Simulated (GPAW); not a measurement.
Entries from a set of simulations; values are calculated unless marked as measured.

## black phosphorene monolayer: work function by functional and basis

The cell holds 4 atoms: 4 P. Cell: a = 4.623 Å, b = 3.306 Å, c = 18.111 Å, α = 90.0°, β = 90.0°, γ = 90.0°. Vacuum lies along c.

```xyz
4
Lattice="4.6228 0.0000 0.0000 0.0000 3.3061 0.0000 0.0000 0.0000 18.1107" Properties=species:S:1:pos:R:3
P     0.4095    0.0000    8.0002
P     1.9035    1.6530    8.0000
P     4.2133    0.0000   10.1105
P     2.7192    1.6530   10.1107
```

```
method                                                                           : GPAW, PAW setups; slab in vacuum (and 2 further levels or steps)
program                                                                          : GPAW 26.7.0
settings of one run                                                              : mode pw, cutoff 400 eV, PBE, k mesh (6, 8), fermi-dirac smearing, smearing width 0.05 eV, nbands 160, dipole on, probe 5.8 Å, vac 8 Å
cost                                                                             : 10 runs, 8.5 min in all on 1 thread of Arm Neoverse V2, shared host (the runs of this entry)
notes                                                                            : Work functions of a gapped slab move with the place of the Fermi level in the gap; over the runs without a planted fault the highest filled level on the mesh lies 4.92 (lcao) to 5.38 eV (vdW-DF2) under the upper vacuum level. The layer’s cell and atoms come from the relaxation; spin-orbit coupling and temperature are left out.
work function, both faces (Fermi level placed in the gap by the smearing)        : 4.58 eV
ionisation energy from the upper face (highest filled level on the mesh)         : 5.05 eV
electron affinity from the upper face (lowest empty Kohn-Sham level on the mesh) : 4.14 eV
dipole along the normal                                                          : 3.5e-4 e Å
```

With plane waves and PBE the ionisation energy from the upper face is 5.05 eV and the Kohn-Sham electron affinity 4.14 eV. The levels nearest the Fermi level on the mesh lie 0.902 eV apart, so the slab is gapped there: the smearing puts the Fermi level inside the gap, and from either face the ionisation energy is the work function plus 0.46 eV. Both are Kohn-Sham levels on the mesh, and semilocal gaps are too small, so the affinity tends to come out too large and the ionisation energy too small.

[Logs are printed without paths, hosts, clocks, repeated set-up lines and the standing remarks that a program may print on its own settings, such as how far it seeks lower states.]

[Hosts, paths, dates, database ids (printed as entryN), source tags and the programs' standing remarks are cut or masked in the printed files.]
